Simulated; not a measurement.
# Twisted InSe bilayer, 38.21° (56 atoms): a short ab initio trajectory

Wanted: a short trajectory of twisted InSe bilayer, 38.21° (56 atoms) with its pair distributions.

Main program and level: unnamed code; Kohn-Sham DFT, PBE+D3(BJ), PAW (set soft_2, large core), plane waves.

**1. The structure**

The cell holds 56 atoms: 28 In and 28 Se. Cell: a = 10.583 Å, b = 10.583 Å, c = 25.910 Å, α = 90.0°, β = 90.0°, γ = 120.0°. It derives from InSe. InSe (a = 4.0 Å) under InSe (a = 4.0 Å), bilayer, commensurate cell of 7 unit cells a layer, twist 38.21 deg; facing planes 3.23 Å apart; 12 Å of vacuum; layers as built, displaced by a Gaussian of 0.01 Å. Regions: layer 1, 28 atoms (14 In and 14 Se); layer 2, 28 atoms (14 In and 14 Se). Vacuum lies along c.

What the set-up can't give: Sampling is at Γ alone, for a cell whose shortest periodic width is 9 Å.

**2. Single point at the start**

The forces at the start show how far the geometry lies from a minimum of this functional.

The input, input.yaml:

```yaml
crystal:
  lattice:
    - [10.583, 0.0, 0.0]
    - [-5.2915, 9.16515, 0.0]
    - [0.0, 0.0, 25.91]
  atoms:
    - { symbol: In, position: [0.19081, 0.23687, 0.38868] }
    - { symbol: In, position: [0.19204, 0.24019, 0.28069] }
    - { symbol: Se, position: [0.23717, 0.04775, 0.43798] }
    - { symbol: Se, position: [0.23976, 0.04781, 0.23192] }
    - { symbol: In, position: [0.3327, 0.66578, 0.38843] }
    - { symbol: In, position: [0.33397, 0.6674, 0.28038] }
    - { symbol: Se, position: [0.38067, 0.47513, 0.43774] }
    - { symbol: Se, position: [0.38144, 0.47776, 0.23104] }
    - { symbol: In, position: [0.47571, 0.09426, 0.38858] }
    - { symbol: In, position: [0.47675, 0.09625, 0.28075] }
    - { symbol: Se, position: [0.52353, 0.90341, 0.43824] }
    - { symbol: Se, position: [0.52383, 0.90523, 0.232] }
    - { symbol: In, position: [0.61835, 0.52277, 0.38846] }
    - { symbol: In, position: [0.62053, 0.5243, 0.28049] }
    - { symbol: Se, position: [0.66837, 0.33398, 0.43795] }
    - { symbol: Se, position: [0.66858, 0.33483, 0.2315] }
    - { symbol: In, position: [0.76337, 0.9532, 0.38828] }
    - { symbol: In, position: [0.76105, 0.95142, 0.28034] }
    - { symbol: Se, position: [0.80564, 0.76134, 0.43785] }
    - { symbol: Se, position: [0.80965, 0.7624, 0.23107] }
    - { symbol: In, position: [0.9031, 0.37951, 0.3881] }
    - { symbol: In, position: [0.90482, 0.3828, 0.28065] }
    - { symbol: Se, position: [0.95283, 0.19016, 0.43723] }
    - { symbol: Se, position: [0.95362, 0.19033, 0.23166] }
    - { symbol: In, position: [0.04822, 0.80978, 0.38794] }
    - { symbol: In, position: [0.04928, 0.81062, 0.28003] }
    - { symbol: Se, position: [0.09474, 0.61806, 0.43817] }
    - { symbol: Se, position: [0.09407, 0.61627, 0.23194] }
    - { symbol: In, position: [0.62113, 0.09598, 0.71941] }
    - { symbol: In, position: [0.62055, 0.09777, 0.61073] }
    - { symbol: Se, position: [0.6661, 0.33323, 0.76844] }
    - { symbol: Se, position: [0.66738, 0.33413, 0.5625] }
    - { symbol: In, position: [0.47752, 0.38251, 0.71933] }
    - { symbol: In, position: [0.47732, 0.3831, 0.61169] }
    - { symbol: Se, position: [0.52286, 0.61882, 0.7682] }
    - { symbol: Se, position: [0.52463, 0.62034, 0.56275] }
    - { symbol: In, position: [0.19093, 0.95152, 0.72005] }
    - { symbol: In, position: [0.18936, 0.95014, 0.61109] }
    - { symbol: Se, position: [0.23722, 0.19039, 0.76872] }
    - { symbol: Se, position: [0.23995, 0.19039, 0.56248] }
    - { symbol: In, position: [0.33207, 0.6651, 0.71985] }
    - { symbol: In, position: [0.33227, 0.66536, 0.61129] }
    - { symbol: Se, position: [0.3826, 0.90521, 0.76831] }
    - { symbol: Se, position: [0.38111, 0.90527, 0.56205] }
    - { symbol: In, position: [0.04755, 0.23732, 0.71925] }
    - { symbol: In, position: [0.04737, 0.23716, 0.61185] }
    - { symbol: Se, position: [0.09483, 0.47478, 0.76902] }
    - { symbol: Se, position: [0.09555, 0.47646, 0.56276] }
    - { symbol: In, position: [0.76245, 0.8084, 0.71976] }
    - { symbol: In, position: [0.76246, 0.80864, 0.61117] }
    - { symbol: Se, position: [0.80907, 0.04693, 0.76892] }
    - { symbol: Se, position: [0.80849, 0.04717, 0.56263] }
    - { symbol: In, position: [0.90546, 0.52503, 0.71905] }
    - { symbol: In, position: [0.9026, 0.52202, 0.61132] }
    - { symbol: Se, position: [0.95369, 0.76167, 0.76858] }
    - { symbol: Se, position: [0.95216, 0.76209, 0.5623] }
kpoints:
  mp_grid: { grid: [1, 1, 1] }
hamiltonian:
  xc: pbe
  dispersion: d3bj
  pseudopotentials: { kind: paw, core: large }
scf:
  occupations: { method: gaussian, width: 0.025 }
output:
  forces: true
```

Started as:

```
dft run input.yaml --threads 4 --pin off --max-ram 8192MiB --backend cpu --events-out ev --progress --plain --runs-dir out
```

Numbers of over 12 decimals in the logs are rounded to 6 here.

Output:

```text
Engine: dft, aarch64-unknown-linux-gnu
Pseudopotentials: kind: paw
Pseudopotential: In, paw, valence charge 13, recommended cutoff 420 eV (normal), In.paw
Pseudopotential: Se, paw, valence charge 6, recommended cutoff 420 eV (normal), Se.paw#standard-large-core
[... 5 lines on functional and potentials left out ...]
Crystal: 56 atoms, lattice volume = 2513.135 Å³
Basis set: ecut = 420 eV, 49125 PW (Γ), exchange–correlation on 144×144×360 points (8 copies of the dense FFT grid, shifted against one another)
Bands: 322, of which v1, the nominal top of the filled ones, is band 266 counted from 1 (265 counted from 0)
Symmetry: 1 space group operations
Space group: P1 (ITA 1), of the structure as read, at distance tolerance 1.4e-4 Å
k-points: 1
[... 5 lines on functional and potentials left out ...]
Initial density: superposition of atomic densities (neutral atoms: chi_scale 0, normalization atom)
Initial wavefunctions: pseudopotential atomic-orbital guess
Functional: x = pbe(κ = 0.804, μ = 0.219515), c = pbe(β = 0.066725)
SCF iter   1: F=—  HF=-228978.522199 eV  |F-HF|=—  |Δ(HF+E_count)|=         —  Δρ=2.44e-2  dr2=2.72e1  ethr=3.10e-3  ⟨swp⟩=7.0  Hψ=1276  notcnv=0  defer=28
preconditioner: auto → Resta (q_TF=auto, 2.106 Å⁻¹)  ε∞=2.7  [insulator: Δε(μ)=1.310 eV  Ē_g=12.951 eV  σ=0.025 eV  W_gap=1.00  n_scr=412 (ndim 8)  ℏωp=17.1 eV  f_vac=0.335  D(μ)=0.00/eV (n_scr^D=0)  ε∞_Penn≈2.7  vacuum switching on, ρ_ref=1.2e-2 e/Å³]
SCF iter   2: F=—  HF=-228972.321711 eV  |F-HF|=—  |Δ(HF+E_count)|=    6.20e0  Δρ=1.21e-2  dr2=4.08e0  ethr=3.10e-3  ⟨swp⟩=4.0  Hψ=737  notcnv=0  defer=47
SCF iter   3: F=—  HF=-228971.973294 eV  |F-HF|=—  |Δ(HF+E_count)|=   3.48e-1  Δρ=6.17e-3  dr2=8.27e-1  ethr=7.67e-4  ⟨swp⟩=6.0  Hψ=391  notcnv=0  defer=33
automatic band count: iteration 3 solves 308 bands in place of 322: the levels show a gap, and the empty bands left out lie too high to hold charge; the band table lists the bands solved (type scf.n_extra_bands for more)
SCF iter   4: F=—  HF=-228972.005397 eV  |F-HF|=—  |Δ(HF+E_count)|=   3.21e-2  Δρ=1.25e-3  dr2=3.23e-1  ethr=1.55e-4  ⟨swp⟩=3.0  Hψ=469  notcnv=0  defer=33
SCF iter   5: F=—  HF=-228971.998269 eV  |F-HF|=—  |Δ(HF+E_count)|=   7.13e-3  Δρ=8.01e-4  dr2=1.79e-1  ethr=6.08e-5  ⟨swp⟩=10.0  Hψ=395  notcnv=0  defer=34
SCF iter   6: F=—  HF=-228971.986592 eV  |F-HF|=—  |Δ(HF+E_count)|=   1.17e-2  Δρ=3.67e-4  dr2=3.10e-2  ethr=3.37e-5  ⟨swp⟩=2.0  Hψ=427  notcnv=0  defer=34
SCF iter   7: F=—  HF=-228971.985392 eV  |F-HF|=—  |Δ(HF+E_count)|=   1.20e-3  Δρ=1.32e-4  dr2=3.73e-3  ethr=5.82e-6  ⟨swp⟩=5.0  Hψ=393  notcnv=0  defer=34
SCF iter   8: F=—  HF=-228971.985229 eV  |F-HF|=—  |Δ(HF+E_count)|=   1.63e-4  Δρ=5.00e-5  dr2=2.04e-4  ethr=7.00e-7  ⟨swp⟩=3.0  Hψ=373  notcnv=0  defer=34
SCF iter   9: F=—  HF=-228971.985249 eV  |F-HF|=—  |Δ(HF+E_count)|=   2.06e-5  Δρ=1.50e-5  dr2=1.24e-5  ethr=3.84e-8  ⟨swp⟩=3.0  Hψ=604  notcnv=0  defer=34
SCF iter  10: F=—  HF=-228971.986213 eV  |F-HF|=—  |Δ(HF+E_count)|=   9.64e-4  Δρ=5.73e-6  dr2=1.82e-6  ethr=2.33e-9  ⟨swp⟩=2.0  Hψ=406  notcnv=0  defer=34
SCF iter  11: F=—  HF=-228971.986214 eV  |F-HF|=—  |Δ(HF+E_count)|=   1.03e-6  Δρ=2.31e-6  dr2=2.77e-7  ethr=3.41e-10  ⟨swp⟩=4.0  Hψ=666  notcnv=0  defer=34
SCF iter  12: F=-228971.986214 eV  HF=-228971.986214 eV  |F-HF|=5.47e-9  |Δ(HF+E_count)|=   1.57e-7  Δρ=7.92e-7  dr2=2.97e-8  ethr=1.88e-11  ⟨swp⟩=5.0  Hψ=970  notcnv=0
SCF 1 converged in 12 iterations: F = -228971.986214 eV  dr2 = 2.97e-8
  greatest PAW one-centre occupation: 0.982 electrons in one spin orbital (limit 2), on the In atom at site 24 (counted from 0), in its partial waves of l = 2
SCF converged after 12 iterations
Free energy (F): -228971.986214 eV
Harris-Foulkes:  -228971.986214 eV  (|F-HF|=5.47e-9)
Internal energy: -228971.986214 eV  (E = F + TS)
E sigma→0 (E₀):  -228971.986214 eV
Fermi energy:    2.442375 eV
--- Per-component energies (eV) ---
  E_band       = -4172.102763
  E_kinetic    = 9629.897638
  E_local      = -201647.781791  (includes V_loc(G=0)·N_el)
  E_nonlocal   = 11784.111426
  E_hartree    = 94935.319672
  E_xc         = -11357.272490
  E_vxc        = -5061.380370  (∫ρ·V_xc dr)
  E_paw        = -178073.057413  (= ΣΔE_a)
  E_vpaw       = -8747.594576  (= ΣTr[D̂ρ^β])
  E_aug_tail   = 0.000729  (compensation charges beyond the density's cutoff)
  E_ewald      = 45771.328779
  E_disp       = -14.532765  (pairwise vdW)
  E_smearing   = -0.000000  (= −TS)
  E_closure    = -0.000000  (closes the sum)
  Σ components = -228971.986214   (vs F -228971.986214, Δ=0.00e0)
--- Forces (eV/Å), atoms counted from 1 ---
  atom   1  In    -0.03372403     0.09980298    -0.34098440
  atom   2  In     0.00748286    -0.04325148     0.28845576
  atom   3  Se     0.12023932    -0.14270605     0.25000577
  atom   4  Se    -0.06847186     0.09072953    -0.35744568
  atom   5  In    -0.00183793     0.01944017    -0.20544640
  atom   6  In    -0.00287628    -0.05045981     0.37465313
  atom   7  Se    -0.04465184    -0.04075004     0.24621779
  atom   8  Se     0.09625918    -0.03790272    -0.22893791
  atom   9  In     0.03407257    -0.00273010    -0.13865573
  atom  10  In     0.06900374     0.05073416     0.30475554
  atom  11  Se     0.06471362     0.06609019     0.12199466
  atom  12  Se    -0.03618253     0.02243610    -0.37017558
  atom  13  In    -0.00369315     0.02285001    -0.27770327
  atom  14  In    -0.10060308     0.02736929     0.27466888
[...]
atom  55  Se    -0.07246541    -0.04375649     0.36401401
  atom  56  Se     0.08723410    -0.10597777    -0.36581704
  max |Σ_I F_I| component: 2.71e-5 eV/Å
```

The job ended after 23 s (4 threads of Arm Neoverse V2, shared host; peak memory 2.5 GiB; 87 s of CPU time).

The program notes that potentials were chosen by core size.

The run gave:

* free energy: -228971.9862 eV
* free energy per atom: -4088.7855 eV/atom
* SCF cycles: 12
* r.m.s. force component: 0.1893 eV/Å
* longest force: 0.5663 eV/Å
* Fermi energy: 2.442 eV

The r.m.s. force component of 0.19 eV/Å sets the starting point.

Length of the force by element:

| element | coordination | atoms | mean length of the force (eV/Å) | spread | least | most |
| --- | --- | --- | --- | --- | --- | --- |
| In | all | 28 | 0.334 | 0.112 | 0.140 | 0.566 |
| Se | all | 28 | 0.292 | 0.0786 | 0.153 | 0.454 |

**3. Dynamics at 400 K**

A Langevin thermostat couples each atom to a heat bath, at the price of damped dynamics. The time step is 2.0 fs.

Edit input.yaml of step 2 so:

```diff
@@ -17 +17,8 @@
   forces: true
+md:
+  timestep: 2.0
+  n_steps: 130
+  ensemble: nvt_langevin
+  temperature: 400
+  initial_velocities: maxwell_boltzmann
+  seed: 9837
```

Output:

```text
Warning: md: disabling space-group detection — thermal motion breaks the input geometry's symmetry, so no spatial operation reduces the k-mesh or symmetrises the density; time reversal is kept, so that k and −k are solved as one point where they differ and the mesh holds both, and exact exchange and, on two spinor components, a DFT+U term hold to it where the run has them: [...]
[...]
Crystal: 56 atoms, lattice volume = 2513.135 Å³
Basis set: ecut = 420 eV, 49125 PW (Γ), exchange–correlation on 144×144×360 points (8 copies of the dense FFT grid, shifted against one another)
Bands: 322, of which v1, the nominal top of the filled ones, is band 266 counted from 1 (265 counted from 0)
Symmetry: 1 space group operations
k-points: 1
[...]
SCF iter   1: F=—  HF=-228978.522205 eV  |F-HF|=—  |Δ(HF+E_count)|=         —  Δρ=2.44e-2  dr2=2.72e1  ethr=3.10e-3  ⟨swp⟩=7.0  Hψ=1276  notcnv=0  defer=28
[...]
SCF iter  12: F=-228971.986214 eV  HF=-228971.986214 eV  |F-HF|=8.27e-9  |Δ(HF+E_count)|=   1.21e-7  Δρ=8.13e-7  dr2=2.99e-8  ethr=1.05e-11  ⟨swp⟩=4.0  Hψ=1287  notcnv=0
SCF 1 converged in 12 iterations: F = -228971.986214 eV  dr2 = 2.99e-8
[...]
md step     0: t =     0.00 fs  T =   392.9 K  F+E_penalty+E_count = -228971.98621436 eV  E_kin = 2.843720 eV  (12 SCF iters)
[... from here on, the SCF cycles and remarks between the steps are left out ...]
md step     1: t =     2.00 fs  T =   413.1 K  F+E_penalty+E_count = -228971.97370072 eV  E_kin = 2.990491 eV  (8 SCF iters)
md step     2: t =     4.00 fs  T =   394.9 K  F+E_penalty+E_count = -228971.94632356 eV  E_kin = 2.858425 eV  (8 SCF iters)
md step     3: t =     6.00 fs  T =   400.9 K  F+E_penalty+E_count = -228971.90577405 eV  E_kin = 2.901928 eV  (8 SCF iters)
md step     4: t =     8.00 fs  T =   418.3 K  F+E_penalty+E_count = -228971.85248463 eV  E_kin = 3.027734 eV  (8 SCF iters)
md step     5: t =    10.00 fs  T =   433.3 K  F+E_penalty+E_count = -228971.78670489 eV  E_kin = 3.136686 eV  (5 SCF iters)
md step     6: t =    12.00 fs  T =   412.1 K  F+E_penalty+E_count = -228971.70933520 eV  E_kin = 2.983210 eV  (5 SCF iters)
md step     7: t =    14.00 fs  T =   405.2 K  F+E_penalty+E_count = -228971.62135350 eV  E_kin = 2.933060 eV  (5 SCF iters)
md step     8: t =    16.00 fs  T =   416.4 K  F+E_penalty+E_count = -228971.52261699 eV  E_kin = 3.014046 eV  (5 SCF iters)
md step     9: t =    18.00 fs  T =   406.3 K  F+E_penalty+E_count = -228971.41548797 eV  E_kin = 2.941046 eV  (5 SCF iters)
md step    10: t =    20.00 fs  T =   406.8 K  F+E_penalty+E_count = -228971.30062451 eV  E_kin = 2.944457 eV  (8 SCF iters)
md step    11: t =    22.00 fs  T =   412.1 K  F+E_penalty+E_count = -228971.17487082 eV  E_kin = 2.983219 eV  (5 SCF iters)
md step    12: t =    24.00 fs  T =   395.0 K  F+E_penalty+E_count = -228971.04539117 eV  E_kin = 2.858983 eV  (5 SCF iters)
md step    13: t =    26.00 fs  T =   394.1 K  F+E_penalty+E_count = -228970.91682301 eV  E_kin = 2.852513 eV  (5 SCF iters)
md step    14: t =    28.00 fs  T =   388.2 K  F+E_penalty+E_count = -228970.78561365 eV  E_kin = 2.809934 eV  (5 SCF iters)
md step    15: t =    30.00 fs  T =   365.5 K  F+E_penalty+E_count = -228970.65885036 eV  E_kin = 2.645532 eV  (5 SCF iters)
md step    16: t =    32.00 fs  T =   358.3 K  F+E_penalty+E_count = -228970.53471588 eV  E_kin = 2.593372 eV  (5 SCF iters)
md step    17: t =    34.00 fs  T =   340.3 K  F+E_penalty+E_count = -228970.41254049 eV  E_kin = 2.462951 eV  (5 SCF iters)
md step    18: t =    36.00 fs  T =   313.3 K  F+E_penalty+E_count = -228970.29666964 eV  E_kin = 2.268103 eV  (5 SCF iters)
md step    19: t =    38.00 fs  T =   309.0 K  F+E_penalty+E_count = -228970.18908864 eV  E_kin = 2.236986 eV  (5 SCF iters)
md step    20: t =    40.00 fs  T =   301.6 K  F+E_penalty+E_count = -228970.09530408 eV  E_kin = 2.183146 eV  (8 SCF iters)
md step    21: t =    42.00 fs  T =   312.9 K  F+E_penalty+E_count = -228970.01100600 eV  E_kin = 2.264677 eV  (5 SCF iters)
md step    22: t =    44.00 fs  T =   290.7 K  F+E_penalty+E_count = -228969.93856019 eV  E_kin = 2.104155 eV  (5 SCF iters)
md step    23: t =    46.00 fs  T =   299.6 K  F+E_penalty+E_count = -228969.88353712 eV  E_kin = 2.168373 eV  (6 SCF iters)
[...]
md step   123: t =   246.00 fs  T =   414.7 K  F+E_penalty+E_count = -228968.93286291 eV  E_kin = 3.001841 eV  (6 SCF iters)
md step   124: t =   248.00 fs  T =   439.4 K  F+E_penalty+E_count = -228968.94589719 eV  E_kin = 3.180396 eV  (5 SCF iters)
md step   125: t =   250.00 fs  T =   435.8 K  F+E_penalty+E_count = -228968.95625175 eV  E_kin = 3.154320 eV  (6 SCF iters)
md step   126: t =   252.00 fs  T =   452.7 K  F+E_penalty+E_count = -228968.96710733 eV  E_kin = 3.276971 eV  (5 SCF iters)
md step   127: t =   254.00 fs  T =   467.0 K  F+E_penalty+E_count = -228968.97591761 eV  E_kin = 3.380618 eV  (5 SCF iters)
md step   128: t =   256.00 fs  T =   469.0 K  F+E_penalty+E_count = -228968.98041009 eV  E_kin = 3.394885 eV  (6 SCF iters)
md step   129: t =   258.00 fs  T =   462.2 K  F+E_penalty+E_count = -228968.98089423 eV  E_kin = 3.345515 eV  (6 SCF iters)
md step   130: t =   260.00 fs  T =   476.4 K  F+E_penalty+E_count = -228968.98014466 eV  E_kin = 3.448741 eV  (8 SCF iters)
SCF converged after 8 iterations
Free energy (F): -228968.980145 eV
[...]
Internal energy: -228968.980145 eV  (E = F + TS)
E sigma→0 (E₀):  -228968.980145 eV
Fermi energy:    2.361086 eV
[...]
--- Forces (eV/Å), atoms counted from 1 ---
  atom   1  In     0.61251791    -0.20096092     0.77720633
  atom   2  In     0.40232353    -0.65005917    -0.17989795
  atom   3  Se     0.52649630     0.32603159    -1.56031571
  atom   4  Se    -0.23868801    -0.09593236     0.20993288
  atom   5  In    -0.45140090     0.58953257    -0.39782191
  atom   6  In     0.30188308     0.07398371     0.40991001
  atom   7  Se    -0.53825253    -0.89794381     0.14839733
  atom   8  Se     0.11262075     0.70438081     0.31058121
  atom   9  In    -0.78160850     0.66510539     0.09691639
  atom  10  In    -0.34100271     0.13720541     0.58444887
  atom  11  Se    -0.19853551    -0.60823054    -0.05964935
  atom  12  Se     0.32492882    -0.29183096    -0.35574824
  atom  13  In     0.48442919    -0.00918022    -0.27080460
  atom  14  In     0.00589511    -0.26359399     0.45991453
[...]
atom  55  Se     0.62043059    -1.01513876    -0.09575903
  atom  56  Se    -0.21752069    -0.61259409    -0.21224336
  max |Σ_I F_I| component: 6.22e-5 eV/Å
--- MD trajectory: 130 steps, t = 0.0 → 260.0 fs ---
  final state: T = 476.4 K   F+E_penalty+E_count = -228968.98014466 eV   E_kin = 3.448741 eV
```

It took 32 min on 4 threads; peak memory 2.7 GiB.

The program notes that it switched symmetry off.

Rows from the run:

| time (fs) | T (K) | potential (meV/atom) |
| --- | --- | --- |
| 0.0 | 393 | 0.0 |
| 18.0 | 406 | 10.2 |
| 34.0 | 340 | 28.1 |
| 52.0 | 278 | 39.8 |
| 70.0 | 358 | 39.1 |
| 86.0 | 361 | 39.3 |
| 104.0 | 353 | 40.4 |
| 122.0 | 405 | 43.0 |
| 138.0 | 375 | 45.4 |
| 156.0 | 386 | 48.0 |
| 174.0 | 384 | 53.0 |
| 190.0 | 352 | 56.2 |
| 208.0 | 351 | 57.0 |
| 226.0 | 341 | 57.6 |
| 242.0 | 401 | 55.3 |
| 260.0 | 476 | 53.7 |

Mean square displacement from the first frame to the last: In 0.065 Å², Se 0.071 Å².

Table of mean square displacement by time lag:

| time lag (fs) | In (Å²) | Se (Å²) |
| --- | --- | --- |
| 2.0 | 3.0e-5 | 4.7e-5 |
| 6.0 | 2.7e-4 | 4.2e-4 |
| 12.0 | 0.00105 | 0.00162 |
| 18.0 | 0.00230 | 0.00350 |
| 22.0 | 0.00336 | 0.00508 |
| 28.0 | 0.00526 | 0.00782 |
| 34.0 | 0.00747 | 0.0109 |
| 38.0 | 0.00910 | 0.0131 |
| 44.0 | 0.0117 | 0.0165 |
| 50.0 | 0.0145 | 0.0199 |
| 54.0 | 0.0164 | 0.0222 |
| 60.0 | 0.0194 | 0.0256 |
| 66.0 | 0.0224 | 0.0288 |
| 70.0 | 0.0244 | 0.0308 |
| 76.0 | 0.0274 | 0.0337 |
| 82.0 | 0.0302 | 0.0364 |
| 86.0 | 0.0321 | 0.0381 |
| 92.0 | 0.0347 | 0.0404 |
| 98.0 | 0.0372 | 0.0425 |
| 102.0 | 0.0388 | 0.0437 |
| 108.0 | 0.0411 | 0.0455 |
| 114.0 | 0.0433 | 0.0471 |
| 118.0 | 0.0446 | 0.0481 |
| 124.0 | 0.0465 | 0.0496 |
| 130.0 | 0.0483 | 0.0510 |

Over the second half of 260 fs the temperature averages 379 K with swings of 34 K r.m.s. From first frame to last Se has the largest mean square displacement, 0.071 Å² at the end; the farthest move is 0.51 Å. The run spans 0.26 ps, too short for its means to be equilibrium values.

**4. Structure statistics late in the run**

The g(r) is a mean over the second half.

Mean of 15 frames; normalised to the volume that the atoms fill. Pair distribution functions g(r), in bins of 0.2 Å:

| r (Å) | total | In-In | In-Se | Se-Se |
| --- | --- | --- | --- | --- |
| 2.40 | 0.08 | 0.00 | 0.16 | 0.00 |
| 2.60 | 3.05 | 0.17 | 6.01 | 0.00 |
| 2.80 | 2.16 | 2.12 | 3.25 | 0.00 |
| 3.00 | 0.17 | 0.52 | 0.07 | 0.00 |
| 3.20 | 0.03 | 0.00 | 0.00 | 0.12 |
| 3.40 | 0.12 | 0.00 | 0.00 | 0.46 |
| 3.60 | 0.26 | 0.55 | 0.00 | 0.50 |
| 3.80 | 1.15 | 2.02 | 0.00 | 2.60 |
| 4.00 | 1.83 | 3.21 | 0.00 | 4.11 |
| 4.20 | 1.17 | 2.38 | 0.09 | 2.14 |
| 4.40 | 0.48 | 0.46 | 0.49 | 0.47 |
| 4.60 | 1.26 | 0.98 | 1.97 | 0.11 |
| 4.80 | 1.85 | 2.08 | 2.61 | 0.09 |
| 5.00 | 1.03 | 1.42 | 1.26 | 0.17 |
| 5.20 | 0.57 | 0.79 | 0.45 | 0.59 |
| 5.40 | 0.24 | 0.15 | 0.17 | 0.47 |
| 5.60 | 0.21 | 0.19 | 0.14 | 0.39 |
| 5.80 | 0.27 | 0.06 | 0.44 | 0.14 |
| 6.00 | 0.70 | 0.09 | 1.29 | 0.13 |
| 6.20 | 1.18 | 0.16 | 2.09 | 0.38 |
| 6.40 | 1.08 | 0.17 | 1.80 | 0.52 |
| 6.60 | 0.64 | 0.46 | 0.50 | 1.11 |
| 6.80 | 0.95 | 1.18 | 0.18 | 2.25 |
| 7.00 | 1.00 | 1.40 | 0.37 | 1.88 |
| 7.20 | 0.86 | 0.81 | 0.96 | 0.69 |
| 7.40 | 0.83 | 1.06 | 1.04 | 0.20 |
| 7.60 | 0.66 | 0.97 | 0.74 | 0.20 |
| 7.80 | 0.58 | 0.86 | 0.43 | 0.62 |

[end of part 1 of 2]

[Logs are printed without paths, hosts, clocks, repeated set-up lines and the standing remarks that a program may print on its own settings, such as how far it seeks lower states.]

[Hosts, paths, dates, database ids (printed as entryN), source tags and the programs' standing remarks are cut or masked in the printed files.]
